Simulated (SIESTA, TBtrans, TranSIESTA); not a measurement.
# 2 layers of CaO(001) between Ta(100) leads: electron transport

Aim: the current through 2 layers of CaO(001) between Ta(100) leads as the bias grows, with the potential solved under bias. The current runs along the third cell vector; the first and last atoms are layers of the leads.

Main program and level: SIESTA 5.4.2, TranSIESTA 5.4.2 and TBtrans 5.4.2; PBEsol, numerical atomic orbitals (DZP), PseudoDojo norm-conserving files converted to PSML; Green functions with half-infinite leads, in the first sound run; inputs show where later runs differ.

## 1. Set-up

The cell holds 16 atoms: 12 Ta, 2 O and 2 Ca. Cell: a = 3.320 Å, b = 3.320 Å, c = 25.100 Å, α = 90.0°, β = 90.0°, γ = 90.0°. Regions: left electrode layer, 4 atoms (4 Ta); scattering region, 8 atoms (4 Ta, 2 O and 2 Ca); right electrode layer, 4 atoms (4 Ta). The structure's axis is c.

As a file:

```cif
data_structure
_symmetry_space_group_name_H-M 'P 1'
_symmetry_Int_Tables_number 1
_cell_length_a 3.3200
_cell_length_b 3.3200
_cell_length_c 25.1000
_cell_angle_alpha 90.000
_cell_angle_beta 90.000
_cell_angle_gamma 90.000
_cell_volume 276.66
loop_
_atom_site_label
_atom_site_type_symbol
_atom_site_fract_x
_atom_site_fract_y
_atom_site_fract_z
_atom_site_occupancy
Ta1 Ta 0.00000 0.00000 0.03307 1
Ta2 Ta 0.50000 0.50000 0.09920 1
Ta3 Ta 0.00000 0.00000 0.16534 1
Ta4 Ta 0.50000 0.50000 0.23147 1
Ta5 Ta 0.00000 0.00000 0.29761 1
Ta6 Ta 0.50000 0.50000 0.36375 1
O7 O 0.50000 0.50000 0.45139 1
Ca8 Ca 0.00000 0.00000 0.45139 1
O9 O 0.00000 0.00000 0.54861 1
Ca10 Ca 0.50000 0.50000 0.54861 1
Ta11 Ta 0.00000 0.00000 0.63625 1
Ta12 Ta 0.50000 0.50000 0.70239 1
Ta13 Ta 0.00000 0.00000 0.76853 1
Ta14 Ta 0.50000 0.50000 0.83466 1
Ta15 Ta 0.00000 0.00000 0.90080 1
Ta16 Ta 0.50000 0.50000 0.96693 1
```

## 2. One principal layer of the lead

The half-infinite leads enter through self-energies, which come from the Hamiltonian of one bulk principal layer. This run also gives the lead's Fermi level, to which the junction is matched.

Contents of ELEC.fdf:

```
SystemLabel ELEC
NumberOfAtoms 4
NumberOfSpecies 3
%block ChemicalSpeciesLabel
  1 73 Ta
  2 8 O
  3 20 Ca
%endblock ChemicalSpeciesLabel
LatticeConstant 1.0 Ang
%block LatticeVectors
  3.320000 0.000000 0.000000
  0.000000 3.320000 0.000000
  0.000000 0.000000 6.640000
%endblock LatticeVectors
AtomicCoordinatesFormat Ang
%block AtomicCoordinatesAndAtomicSpecies
  0.000000 0.000000 0.830000 1
  1.660000 1.660000 2.490000 1
  0.000000 0.000000 4.150000 1
  1.660000 1.660000 5.810000 1
%endblock AtomicCoordinatesAndAtomicSpecies
XC.Functional GGA
XC.Authors PBEsol
PAO.BasisSize DZP
PAO.EnergyShift 0.01 Ry
PAO.SplitNorm 0.15
Mesh.Cutoff 300 Ry
ElectronicTemperature 300 K
Spin non-polarized
MaxSCFIterations 200
SCF.MustConverge true
SCF.DM.Tolerance 0.0001
SCF.H.Tolerance 0.001 eV
SCF.Mixer.Method Pulay
SCF.Mixer.Weight 0.05
SCF.Mixer.History 10
WriteMullikenPop 1
%block kgrid.MonkhorstPack
  8 0 0 0.0
  0 8 0 0.0
  0 0 14 0.0
%endblock kgrid.MonkhorstPack
Diag.ParallelOverK true
TS.HS.Save true
TS.DE.Save true
```

The run is started by

```console
$ OMP_NUM_THREADS=1 mpirun -n 4 siesta ELEC.fdf > main.lead.out
```

What it wrote:

```text
[set-up: chosen lines alone; mixer, timer, moment and ruler lines and repeats of a warning are left out throughout]
                           *  WELCOME TO SIESTA  *
reinit: Reading from file ELEC.fdf
reinit: System Label: ELEC
Semicore shell(s) with  8 electrons included in the valence for Ta
Semicore shell(s) with  8 electrons included in the valence for Ca
%block PAO.Basis                 # Define Basis set
# WARNING: This information might be incomplete!
Ta                    5                    # Species label, number of l-shells
 n=5   0   1                         # n, l, Nzeta
   2.856
   1.000
 n=6   0   2                         # n, l, Nzeta
   6.735      4.992
   1.000      1.000
 n=5   1   1                         # n, l, Nzeta
   3.407
   1.000
 n=6   1   1                         # n, l, Nzeta
   6.735
   1.000
 n=5   2   2                         # n, l, Nzeta
   6.033      4.223
   1.000      1.000
O                     2                    # Species label, number of l-shells
 n=2   0   2                         # n, l, Nzeta
   3.540      2.304
   1.000      1.000
 n=2   1   2 P   1                   # n, l, Nzeta, Polarization, NzetaPol
   4.291      2.777
   1.000      1.000
Ca                    4                    # Species label, number of l-shells
 n=3   0   1                         # n, l, Nzeta
   3.189
   1.000
 n=4   0   2                         # n, l, Nzeta
   8.378      6.374
   1.000      1.000
 n=3   1   1                         # n, l, Nzeta
   3.633
   1.000
 n=4   1   1                         # n, l, Nzeta
   8.378
   1.000
%endblock PAO.Basis
siesta: System type = bulk
initatomlists: Number of atoms, orbitals, and projectors:      4    76   128
redata: Spin configuration                          = none
redata: Mesh Cutoff                                 =   300.0000 Ry
redata: Max. number of SCF Iter                     =      200
Total number of electrons:    52.000000
siesta: k-grid: Number of k-points = 488
Attempting to read DM from file... Failed...
InitMesh: MESH = 36 x 36 x 72 = 93312
InitMesh: Mesh cutoff (required, used) =   300.000   324.961 Ry
[...]
iscf     Eharris(eV)        E_KS(eV)     FreeEng(eV)     dDmax    Ef(eV) dHmax(eV)
   scf:    1    -7078.108867    -7078.435936    -7078.445437  0.645164 -2.947488  5.323236
   scf:    2    -7079.106678    -7078.773633    -7078.783212  0.019472 -2.994668  4.920376
   scf:    3    -7082.004655    -7080.752541    -7080.764488  0.193125 -3.663288  0.041736
   scf:    4    -7080.753683    -7080.753208    -7080.765191  0.002700 -3.652145  0.042700
   scf:    5    -7080.754102    -7080.753685    -7080.765717  0.007453 -3.656909  0.009727
   scf:    6    -7080.753697    -7080.753691    -7080.765722  0.000229 -3.657413  0.007834
   scf:    7    -7080.753695    -7080.753694    -7080.765724  0.000980 -3.660703  0.002871
mix: Pulay -- inversion failed, > SVD [rank/size] 3 / 6
   scf:    8    -7080.753695    -7080.753695    -7080.765725  0.000197 -3.659960  0.000415
   scf:    9    -7080.753695    -7080.753695    -7080.765725  0.000018 -3.659887  0.000160
SCF Convergence by DM+H criterion
max |DM_out - DM_in|         :     0.0000183116
max |H_out - H_in|      (eV) :     0.0001598562
SCF cycle converged after 9 iterations
[...]
siesta: E_KS(eV) =            -7080.7537
[...]
Max    0.000000    constrained
[...]
siesta: Final energy (eV):
siesta:  Band Struct. =   -1577.533813
siesta:       Kinetic =    1858.868605
siesta:       Hartree =     801.841602
siesta:         Edftu =       0.000000
siesta:       Eso     =       0.000000
siesta:    Ext. field =       0.000000
siesta:         Exch. =   -1478.306278
siesta:         Corr. =    -118.998045
siesta:     Bulk bias =       0.000000
siesta:   Exch.-corr. =   -1597.304323
siesta:  Ion-electron =   -3934.379509
siesta:       Ion-ion =   -4209.780069
siesta:       Ekinion =       0.000000
siesta: D3 dispersion =       0.000000
siesta:         Total =   -7080.753695
siesta:         Fermi =      -3.659887
[...]
WARNING: BASIS_ENTHALPY and BASIS_HARRIS_ENTHALPY files are deprecated. They will be removed in future releases.
[...]
Mulliken Atomic Populations:
Atom #   charge [q] valence [e]  Species
     1     0.000000   13.000000  Ta
     2    -0.000000   13.000000  Ta
     3     0.000000   13.000000  Ta
     4    -0.000000   13.000000  Ta
--------------------
 Total     0.000000
[...]
Job completed
Job completed
```

The job ended after 32 s (4 MPI ranks of Intel Xeon Platinum 8259CL at 2.50GHz (Skylake/Cascade Lake), shared host; peak memory 0.79 GiB).

Numbers from this step:

| Quantity | Value |
| --- | --- |
| free energy | -7080.7657 eV |
| Fermi energy | -3.660 eV |
| orbitals | 76 |
| largest coupling past the next principal layer | 0 eV |

SIESTA lists orbital radii in bohr. The longest on the lead's atoms, 6.74 bohr, is 3.56 Å, so two such orbitals overlap up to 7.13 Å; the nearest atoms of layers two apart are 8.63 Å apart. The projectors of the pseudopotentials let the Hamiltonian reach a little farther than the overlap.

A principal layer may touch only the next one. The stored Hamiltonian has no element past the next layer.

[end of part 1 of 3]

[Logs are printed without paths, hosts, clocks, repeated set-up lines and the standing remarks that a program may print on its own settings, such as how far it seeks lower states.]

[Hosts, paths, dates, database ids (printed as entryN), source tags and the programs' standing remarks are cut or masked in the printed files.]

[The hand estimate by Mott's formula is printed only where it lies within 25 % of the full integral.]
